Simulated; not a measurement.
# Simulated STM of 1T-TiSe2 on Pb(111)

What would an STM show on 1T-TiSe2 on Pb(111) at several biases?

Main program and level: unnamed code; plane-wave DFT, PBE-D3(BJ), built-in PAW, in the first sound run; inputs show where later runs differ.

## 1. Set-up

The cell holds 7 atoms: 4 Pb, 2 Se and 1 Ti. Its edges and angles: a = 3.540 Å, b = 3.540 Å, c = 31.979 Å, α = 90.0°, β = 90.0°, γ = 120.0°. Vacuum lies along c.

## 2. Relaxing the slab

The structure is relaxed first, because levels and dipoles at a surface follow the positions of the outer atoms.

Input file input.yaml:

```yaml
crystal:
  lattice:
    - [3.54, 0.0, 0.0]
    - [-1.77, 3.0657299294, 0.0]
    - [0.0, 0.0, 31.9785890887]
  atoms:
    - { symbol: Pb, position: [0.0, 0.0, 0.2658028463] }
    - { symbol: Pb, position: [0.66666667, 0.33333333, 0.3551715118] }
    - { symbol: Pb, position: [0.33333333, 0.66666667, 0.4445401774] }
    - { symbol: Pb, position: [0.0, 0.0, 0.5339088429] }
    - { symbol: Se, position: [0.0, 0.0, 0.6277216122] }
    - { symbol: Ti, position: [0.33333333, 0.66666667, 0.6809593829] }
    - { symbol: Se, position: [0.66666666, 0.33333334, 0.7341971537] }
kpoints:
  mp_grid: { grid: [9, 9, 1] }
hamiltonian:
  xc: pbe
  dispersion: d3bj
scf:
  occupations: { method: fermi_dirac, width: 0.1 }
  convergence: { dr2_threshold: 1.0e-08 }
efield:
  axis: 3
  dipole_correction: true
  ramp_position: 0.97
  ramp_width: 0.06
relax:
  f_tol: 0.015
  max_steps: 90
  constraints: [{ sites: [0, 1] }]
output:
  write_potential: true
  write_density: true
  volumetric_format: npy
```

Command:

```
$ dft run input.yaml --threads 2 --pin off --max-ram 3072MiB --backend cpu --events-out ev --progress --plain --runs-dir out
```

Numbers of over 12 decimals in the logs are rounded to 6 here.

Log:

```text
Engine: dft, x86_64-unknown-linux-gnu
Pseudopotentials: kind: paw
Pseudopotential: Pb, paw, valence charge 14, recommended cutoff 420 eV (normal), Pb.paw
Pseudopotential: Se, paw, valence charge 16, recommended cutoff 420 eV (normal), Se.paw
Pseudopotential: Ti, paw, valence charge 12, recommended cutoff 420 eV (normal), Ti.paw
Functional definition: PBE
  parameter kappa = 0.804
  parameter beta = 0.066725
  exchange = pbe_x(kappa = kappa, mu = beta*pi^2/3)
  correlation = pbe_c(beta = beta)
Crystal: 7 atoms, lattice volume = 347.054 Å³
Basis set: ecut = 420 eV, 6713 PW (Γ), exchange–correlation on 48×48×432 points (8 copies of the dense FFT grid, shifted against one another)
Bands: 60, of which v1, the nominal top of the filled ones, is band 50 counted from 1 (49 counted from 0)
Symmetry: 6 space group operations
Space group: P3m1 (ITA 156), of the structure as read, at distance tolerance 7.0e-5 Å
k-points: 12 of 81 (time reversal used)
Non-local potential: Pb, projectors of the file, l = 0: 2, l = 1: 2, l = 2: 2, l = 3: 2
Non-local potential: Se, projectors of the file, l = 0: 2, l = 1: 2, l = 2: 3, l = 3: 1
Non-local potential: Ti, projectors of the file, l = 0: 3, l = 1: 2, l = 2: 3, l = 3: 1
PAW form: soft (Blöchl's): semilocal exchange-correlation on the pseudo side does not see the compensation charge
PAW one-centre angular grid: Pb, 590 points (default); XC on 64 Gauss nodes
PAW one-centre angular grid: Se, 590 points (default); XC on 64 Gauss nodes
PAW one-centre angular grid: Ti, 590 points (default); XC on 64 Gauss nodes
Initial density: superposition of atomic densities (neutral atoms: chi_scale 0, normalization atom), corrected by the library's trained network
Initial wavefunctions: pseudopotential atomic-orbital guess
Functional: x = pbe(κ = 0.804, μ = 0.219515), c = pbe(β = 0.066725)
SCF iter   1: F=—  HF=-61068.950779 eV  |F-HF|=—  |Δ(HF+E_count)|=         —  Δρ=3.64e-3  dr2=1.87e0  ethr=1.77e-3  p=-0.085 e·Å  D=-4.41e-2 V/Å  ΔV_dip=1.41 eV  dr2_dipole=1.44e0  V_vac-E_F(+/−)=5.28/3.87 eV  ⟨swp⟩=8.5  Hψ=2877  notcnv=0  defer=1
efield: sawtooth ramp at fractional position 0.9700 (set: `efield.ramp_position`, or a place that a band, a saddle search or an elastic batch's reference lends), width 0.0600; the density the first Hamiltonian is built on has a dipole p = -0.085 e·Å; the dipole correction subtracts the counter field D = -4.41e-2 V/Å, which shifts the + side's vacuum level by +1.41 eV against the − side's; the planar-averaged density in the ramp window peaks in size at 3.0e-5 e/Å³
preconditioner: auto → LDOS  [metal: Δε(μ)=0.141 eV  Ē_g=13.516 eV  σ=0.100 eV  W_gap=0.34  n_scr=76 (ndim 8)  ℏωp=16.9 eV  f_vac=0.424  D(μ)=3.68/eV (n_scr^D=14)  β→1.0]
SCF iter   2: F=—  HF=-61068.923650 eV  |F-HF|=—  |Δ(HF+E_count)|=   2.71e-2  Δρ=6.61e-4  dr2=5.81e-3  ethr=1.77e-3  p=-0.091 e·Å  D=-4.76e-2 V/Å  ΔV_dip=1.52 eV  dr2_dipole=2.83e-3  V_vac-E_F(+/−)=5.35/3.83 eV  ⟨swp⟩=1.5  Hψ=840  notcnv=0  defer=3
SCF iter   3: F=—  HF=-61068.923654 eV  |F-HF|=—  |Δ(HF+E_count)|=   4.10e-6  Δρ=6.16e-4  dr2=5.20e-3  ethr=5.81e-6  p=-0.081 e·Å  D=-4.25e-2 V/Å  ΔV_dip=1.36 eV  dr2_dipole=1.09e-3  V_vac-E_F(+/−)=5.25/3.89 eV  ⟨swp⟩=2.8  Hψ=1222  notcnv=0  defer=3
SCF iter   4: F=—  HF=-61068.923061 eV  |F-HF|=—  |Δ(HF+E_count)|=   5.94e-4  Δρ=9.90e-5  dr2=1.34e-4  ethr=5.20e-6  p=-0.085 e·Å  D=-4.42e-2 V/Å  ΔV_dip=1.41 eV  dr2_dipole=5.03e-5  V_vac-E_F(+/−)=5.30/3.89 eV  ⟨swp⟩=2.0  Hψ=808  notcnv=0  defer=3
SCF iter   5: F=—  HF=-61068.923069 eV  |F-HF|=—  |Δ(HF+E_count)|=   8.09e-6  Δρ=6.44e-5  dr2=3.11e-5  ethr=1.34e-7  p=-0.084 e·Å  D=-4.39e-2 V/Å  ΔV_dip=1.40 eV  dr2_dipole=1.46e-9  V_vac-E_F(+/−)=5.30/3.90 eV  ⟨swp⟩=2.0  Hψ=1151  notcnv=0  defer=3
SCF iter   6: F=—  HF=-61068.923115 eV  |F-HF|=—  |Δ(HF+E_count)|=   4.67e-5  Δρ=1.09e-5  dr2=6.54e-7  ethr=3.11e-8  p=-0.084 e·Å  D=-4.39e-2 V/Å  ΔV_dip=1.40 eV  dr2_dipole=2.23e-10  V_vac-E_F(+/−)=5.30/3.90 eV  ⟨swp⟩=2.8  Hψ=1432  notcnv=0  defer=3
SCF iter   7: F=—  HF=-61068.923254 eV  |F-HF|=—  |Δ(HF+E_count)|=   1.38e-4  Δρ=3.42e-6  dr2=6.01e-8  ethr=6.54e-10  p=-0.084 e·Å  D=-4.39e-2 V/Å  ΔV_dip=1.40 eV  dr2_dipole=2.28e-10  V_vac-E_F(+/−)=5.30/3.90 eV  ⟨swp⟩=2.0  Hψ=1308  notcnv=0  defer=3
SCF iter   8: F=-61068.923254 eV  HF=-61068.923254 eV  |F-HF|=1.64e-8  |Δ(HF+E_count)|=   1.21e-7  Δρ=1.07e-6  dr2=9.62e-9  ethr=1.00e-11  p=-0.084 e·Å  D=-4.39e-2 V/Å  ΔV_dip=1.40 eV  dr2_dipole=8.66e-12  V_vac-E_F(+/−)=5.30/3.90 eV  ⟨swp⟩=10.2  Hψ=5206  notcnv=0
SCF 1 converged in 8 iterations: F = -61068.923254 eV  dr2 = 9.62e-9
  greatest PAW one-centre occupation: 1.000 electrons in one spin orbital (limit 2), on the Se atom at site 4 (counted from 0), in its partial waves of l = 2
relax step   1: F+E_penalty+E_count = -61068.92325373 eV  Δ(F+E_penalty+E_count) = +0.000e0 eV  max|allowed force component| = 1.564e0 eV/Å  Δτ_max = 0.0000 Å  (8 SCF iters, accepted)
Initial density: handed on by an earlier stage of this run
Initial wavefunctions: those handed on with the density
iter 1 solved again at ethr=8.71e-4 eV; its pass at ethr=3.10e-3 eV (dr2=8.71e-1 eV) is discarded
SCF iter   1: F=—  HF=-61069.223139 eV  |F-HF|=—  |Δ(HF+E_count)|=         —  Δρ=6.89e-3  dr2=8.80e-1  ethr=8.71e-4  p=-0.084 e·Å  D=-4.39e-2 V/Å  ΔV_dip=1.40 eV  dr2_dipole=2.09e-1  V_vac-E_F(+/−)=5.35/3.95 eV  ⟨swp⟩=1.0  Hψ=2406  notcnv=0  defer=3
efield: sawtooth ramp at fractional position 0.9700 (set: `efield.ramp_position`, or a place that a band, a saddle search or an elastic batch's reference lends), width 0.0600; the density the first Hamiltonian is built on has a dipole p = -0.084 e·Å; the dipole correction subtracts the counter field D = -4.39e-2 V/Å, which shifts the + side's vacuum level by +1.40 eV against the − side's; the planar-averaged density in the ramp window peaks in size at 7.7e-6 e/Å³
preconditioner: auto → LDOS  [metal: Δε(μ)=0.105 eV  Ē_g=13.615 eV  σ=0.100 eV  W_gap=0.26  n_scr=76 (ndim 8)  ℏωp=16.9 eV  f_vac=0.430  D(μ)=3.56/eV (n_scr^D=12)  β→1.0]
SCF iter   2: F=—  HF=-61069.204491 eV  |F-HF|=—  |Δ(HF+E_count)|=   1.86e-2  Δρ=4.39e-3  dr2=1.87e-1  ethr=8.71e-4  p=-0.064 e·Å  D=-3.35e-2 V/Å  ΔV_dip=1.07 eV  dr2_dipole=3.91e-3  V_vac-E_F(+/−)=4.99/3.92 eV  ⟨swp⟩=2.2  Hψ=949  notcnv=0  defer=3
SCF iter   3: F=—  HF=-61069.184257 eV  |F-HF|=—  |Δ(HF+E_count)|=   2.02e-2  Δρ=1.12e-3  dr2=1.56e-2  ethr=1.87e-4  p=-0.081 e·Å  D=-4.24e-2 V/Å  ΔV_dip=1.35 eV  dr2_dipole=3.37e-4  V_vac-E_F(+/−)=5.26/3.91 eV  ⟨swp⟩=2.1  Hψ=1009  notcnv=0  defer=3
[...]
SCF iter   4: F=—  HF=-61069.187769 eV  |F-HF|=—  |Δ(HF+E_count)|=   6.52e-5  Δρ=6.78e-5  dr2=2.84e-5  ethr=6.20e-7  p=-0.079 e·Å  D=-4.13e-2 V/Å  ΔV_dip=1.32 eV  dr2_dipole=5.66e-7  V_vac-E_F(+/−)=5.23/3.91 eV  ⟨swp⟩=2.0  Hψ=1306  notcnv=0  defer=7
SCF iter   5: F=—  HF=-61069.187768 eV  |F-HF|=—  |Δ(HF+E_count)|=   7.42e-7  Δρ=1.60e-5  dr2=8.58e-7  ethr=2.84e-8  p=-0.079 e·Å  D=-4.13e-2 V/Å  ΔV_dip=1.32 eV  dr2_dipole=4.79e-8  V_vac-E_F(+/−)=5.23/3.91 eV  ⟨swp⟩=2.1  Hψ=1321  notcnv=0  defer=7
SCF iter   6: F=—  HF=-61069.187899 eV  |F-HF|=—  |Δ(HF+E_count)|=   1.31e-4  Δρ=4.52e-6  dr2=9.07e-8  ethr=8.58e-10  p=-0.079 e·Å  D=-4.13e-2 V/Å  ΔV_dip=1.32 eV  dr2_dipole=4.49e-9  V_vac-E_F(+/−)=5.23/3.91 eV  ⟨swp⟩=2.3  Hψ=1254  notcnv=0  defer=7
SCF iter   7: F=—  HF=-61069.187899 eV  |F-HF|=—  |Δ(HF+E_count)|=   6.71e-8  Δρ=1.82e-6  dr2=2.44e-8  ethr=1.00e-11  p=-0.079 e·Å  D=-4.13e-2 V/Å  ΔV_dip=1.32 eV  dr2_dipole=1.30e-10  V_vac-E_F(+/−)=5.23/3.91 eV  ⟨swp⟩=9.9  Hψ=4957  notcnv=0
SCF iter   8: F=-61069.187899 eV  HF=-61069.187899 eV  |F-HF|=1.67e-9  |Δ(HF+E_count)|=   1.35e-8  Δρ=9.11e-7  dr2=5.51e-9  ethr=1.00e-11  p=-0.079 e·Å  D=-4.13e-2 V/Å  ΔV_dip=1.32 eV  dr2_dipole=3.63e-10  V_vac-E_F(+/−)=5.23/3.91 eV  ⟨swp⟩=9.2  Hψ=4376  notcnv=0
SCF 3 converged in 8 iterations: F = -61069.187899 eV  dr2 = 5.51e-9
relax step   3: F+E_penalty+E_count = -61069.18789881 eV  Δ(F+E_penalty+E_count) = -4.958e-3 eV  max|allowed force component| = 4.200e-2 eV/Å  Δτ_max = 0.0630 Å  (8 SCF iters, accepted)
SCF iter   1: F=—  HF=-61069.188182 eV  |F-HF|=—  |Δ(HF+E_count)|=         —  Δρ=7.87e-4  dr2=1.99e-3  ethr=3.92e-5  p=-0.079 e·Å  D=-4.13e-2 V/Å  ΔV_dip=1.32 eV  dr2_dipole=3.32e-5  V_vac-E_F(+/−)=5.23/3.91 eV  ⟨swp⟩=2.8  Hψ=1270  notcnv=0  defer=7
efield: sawtooth ramp at fractional position 0.9700 (set: `efield.ramp_position`, or a place that a band, a saddle search or an elastic batch's reference lends), width 0.0600; the density the first Hamiltonian is built on has a dipole p = -0.079 e·Å; the dipole correction subtracts the counter field D = -4.13e-2 V/Å, which shifts the + side's vacuum level by +1.32 eV against the − side's; the planar-averaged density in the ramp window peaks in size at 1.0e-5 e/Å³
preconditioner: auto → LDOS  [metal: Δε(μ)=0.174 eV  Ē_g=13.684 eV  σ=0.100 eV  W_gap=0.37  n_scr=76 (ndim 8)  ℏωp=16.9 eV  f_vac=0.432  D(μ)=3.22/eV (n_scr^D=12)  β→1.0]
SCF iter   2: F=—  HF=-61069.188142 eV  |F-HF|=—  |Δ(HF+E_count)|=   4.02e-5  Δρ=3.11e-4  dr2=7.61e-4  ethr=1.99e-6  p=-0.079 e·Å  D=-4.11e-2 V/Å  ΔV_dip=1.31 eV  dr2_dipole=9.66e-5  V_vac-E_F(+/−)=5.23/3.91 eV  ⟨swp⟩=2.0  Hψ=1282  notcnv=0  defer=7
SCF iter   3: F=—  HF=-61069.188013 eV  |F-HF|=—  |Δ(HF+E_count)|=   1.29e-4  Δρ=6.63e-5  dr2=4.30e-5  ethr=7.61e-7  p=-0.080 e·Å  D=-4.15e-2 V/Å  ΔV_dip=1.33 eV  dr2_dipole=2.90e-6  V_vac-E_F(+/−)=5.24/3.91 eV  ⟨swp⟩=2.0  Hψ=1170  notcnv=0  defer=7
SCF iter   4: F=—  HF=-61069.187963 eV  |F-HF|=—  |Δ(HF+E_count)|=   4.96e-5  Δρ=1.71e-5  dr2=1.30e-6  ethr=4.30e-8  p=-0.080 e·Å  D=-4.15e-2 V/Å  ΔV_dip=1.33 eV  dr2_dipole=1.03e-11  V_vac-E_F(+/−)=5.24/3.91 eV  ⟨swp⟩=2.0  Hψ=1314  notcnv=0  defer=7
SCF iter   5: F=—  HF=-61069.188100 eV  |F-HF|=—  |Δ(HF+E_count)|=   1.37e-4  Δρ=4.05e-6  dr2=9.21e-8  ethr=1.30e-9  p=-0.080 e·Å  D=-4.15e-2 V/Å  ΔV_dip=1.33 eV  dr2_dipole=1.51e-8  V_vac-E_F(+/−)=5.24/3.91 eV  ⟨swp⟩=2.1  Hψ=1311  notcnv=0  defer=7
SCF iter   6: F=-61069.188100 eV  HF=-61069.188100 eV  |F-HF|=7.13e-9  |Δ(HF+E_count)|=   5.36e-8  Δρ=1.37e-6  dr2=8.46e-9  ethr=1.00e-11  p=-0.080 e·Å  D=-4.15e-2 V/Å  ΔV_dip=1.33 eV  dr2_dipole=4.83e-12  V_vac-E_F(+/−)=5.24/3.91 eV  ⟨swp⟩=10.0  Hψ=5069  notcnv=0
SCF 4 converged in 6 iterations: F = -61069.188100 eV  dr2 = 8.46e-9
relax step   4: F+E_penalty+E_count = -61069.18810032 eV  Δ(F+E_penalty+E_count) = -2.015e-4 eV  max|allowed force component| = 1.140e-2 eV/Å  Δτ_max = 0.0209 Å  (6 SCF iters, accepted)
NSCF: frozen V_eff on 12 k-points
the band table was solved once a step of the walk had ended and its energy, with any forces and stress, was formed, with the checks that follow a solve (3119 applications of the Hamiltonian). They found nothing against the state; the energy, forces and stress were not computed again (output.eigenvalues in the input reference)
WARN: The input density's exchange-correlation potential varies sharply where the density is thin. Do not read a vacuum level from v_tot or v_xc, or from such a field of the output density. On a cell that repeats whose density bears no net charge and no dipole along the vacuum's axis use v_es (v_loc + v_h of the components); under efield.dipole_correction with no amplitude use v_es + v_field, which holds any external [...]
SCF converged after 6 iterations
Free energy (F): -61069.188100 eV
Harris-Foulkes:  -61069.188100 eV  (|F-HF|=7.13e-9)
Internal energy: -61069.077474 eV  (E = F + TS)
E sigma→0 (E₀):  -61069.132787 eV
Entropy (-TS):   -0.110626 eV (-15.804 meV/atom)
Fermi energy:    3.553420 eV
Dipole field:    D = -0.041488 V/Å  (p = -0.079572 e·Å, saw-weighted, corrected)
Work function:   Φ+ = 5.2386 eV   Φ− = 3.9118 eV
Levels:          The Fermi level and band energies are counted from a zero that moves with the ramp; work functions are not
--- Per-component energies (eV) ---
  E_band       = -1753.669509
  E_kinetic    = 1663.073595
  E_local      = -101424.538219  (includes V_loc(G=0)·N_el)
  E_nonlocal   = 213.217368
  E_hartree    = 49854.453639
  E_xc         = -1188.877888
  E_vxc        = -848.018623  (∫ρ·V_xc dr)
  E_paw        = -46490.916874  (= ΣΔE_a)
  E_vpaw       = -1069.292349  (= ΣTr[D̂ρ^β])
  E_aug_tail   = -0.000903  (compensation charges beyond the density's cutoff)
  E_efield     = 0.001651  (sawtooth field / dipole correction)
  E_vefield    = 2.975452  (∫n·V_field dr)
  E_ewald      = 36306.991348
  E_disp       = -2.481191  (pairwise vdW)
  E_smearing   = -0.110626  (= −TS)
  E_closure    = 0.000000  (closes the sum)
  Σ components = -61069.188100   (vs F -61069.188100, Δ=0.00e0)
--- Forces (eV/Å), atoms counted from 1 ---
  atom   1  Pb     0.00000000     0.00000000     0.13315035
  atom   2  Pb    -0.00000000    -0.00000000    -0.12948375
  atom   3  Pb     0.00000000     0.00000000    -0.00186051
  atom   4  Pb    -0.00000000    -0.00000000    -0.00130763
  atom   5  Se     0.00000000     0.00000000     0.01063016
  atom   6  Ti    -0.00000000    -0.00000000    -0.01140014
  atom   7  Se    -0.00000000    -0.00000000     0.00027835
  max |Σ_I F_I| component: 6.83e-6 eV/Å
--- Band table (eV; the first three rows and the last of 12) ---
  k-point 0: bands = [... 46 lower, 3.7441, 3.7441, 3.9425, 3.9425, 4.2466, 5.3922, 6.8679, 6.8679, ... 6 higher]
  k-point 1: bands = [... 46 lower, 3.0965, 3.1238, 4.0298, 4.4916, 4.5586, 5.5073, 6.2968, 6.7462, ... 6 higher]
  k-point 2: bands = [... 46 lower, 2.5615, 3.2597, 3.8101, 4.1651, 4.7370, 4.8292, 4.9694, 5.4917, ... 6 higher]
  k-point 11: bands = [... 46 lower, 1.3665, 1.3705, 1.5541, 2.2075, 2.2431, 2.8727, 3.2859, 3.3164, ... 6 higher]
--- Relaxed structure (4 steps of the walk, 4 accepted, 0 SCFs on fresh bases) ---
  F+E_penalty+E_count = -61069.18810032 eV   max|allowed force component| = 1.140e-2 eV/Å
  atoms:
    - { symbol: Pb, position: [1.0573552605630293e-17, -5.551115123125783e-17, 0.2658028463] }
    - { symbol: Pb, position: [0.666667, 0.333333, 0.3551715118] }
    - { symbol: Pb, position: [0.333333, 0.666667, 0.444536] }
    - { symbol: Pb, position: [1.0494534913367569e-17, -5.551115123125783e-17, 0.533830] }
    - { symbol: Se, position: [1.3064936112839372e-17, -5.551115123125782e-17, 0.630206] }
    - { symbol: Ti, position: [0.333333, 0.666667, 0.678611] }
    - { symbol: Se, position: [0.666667, 0.333333, 0.726425] }
```

The job ended after 22 s (2 threads of Intel Xeon 6975P-C (Granite Rapids), shared host; peak memory 0.75 GiB).

The steps of the relaxation:

| step | energy less that of the first step (eV) | largest force component (eV/Å) |
| --- | --- | --- |
| 1 | 0.0000 | 1.5635 |
| 2 | -0.2597 | 0.2036 |
| 3 | -0.2646 | 0.0420 |
| 4 | -0.2648 | 0.0114 |

Forces are held to the 6 operations that the run works with; a distortion that breaks them can't arise in this run.

The atoms that moved most (Å):

| atom | dx | dy | dz | length |
| --- | --- | --- | --- | --- |
| Se7 | 0.000 | 0.000 | -0.249 | 0.249 |
| Se5 | 0.000 | 0.000 | 0.079 | 0.079 |
| Ti6 | 0.000 | 0.000 | -0.075 | 0.075 |

Numbers from this step:

* energy at zero smearing: -61069.1328 eV
* work function, upper face: 5.239 eV
* work function, lower face: 3.912 eV
* dipole along the normal: -0.07957 e·Å
* step between the vacuum levels: 1.327 eV

The relaxation took 4 steps and lowered the energy by 0.26 eV; the largest force on the free atoms ends at 0.011 eV/Å.

The work function of the upper face is 5.24 eV.

[end of part 1 of 3]

[Logs are printed without paths, hosts, clocks, repeated set-up lines and the standing remarks that a program may print on its own settings, such as how far it seeks lower states.]

[Hosts, paths, dates, database ids (printed as entryN), source tags and the programs' standing remarks are cut or masked in the printed files.]
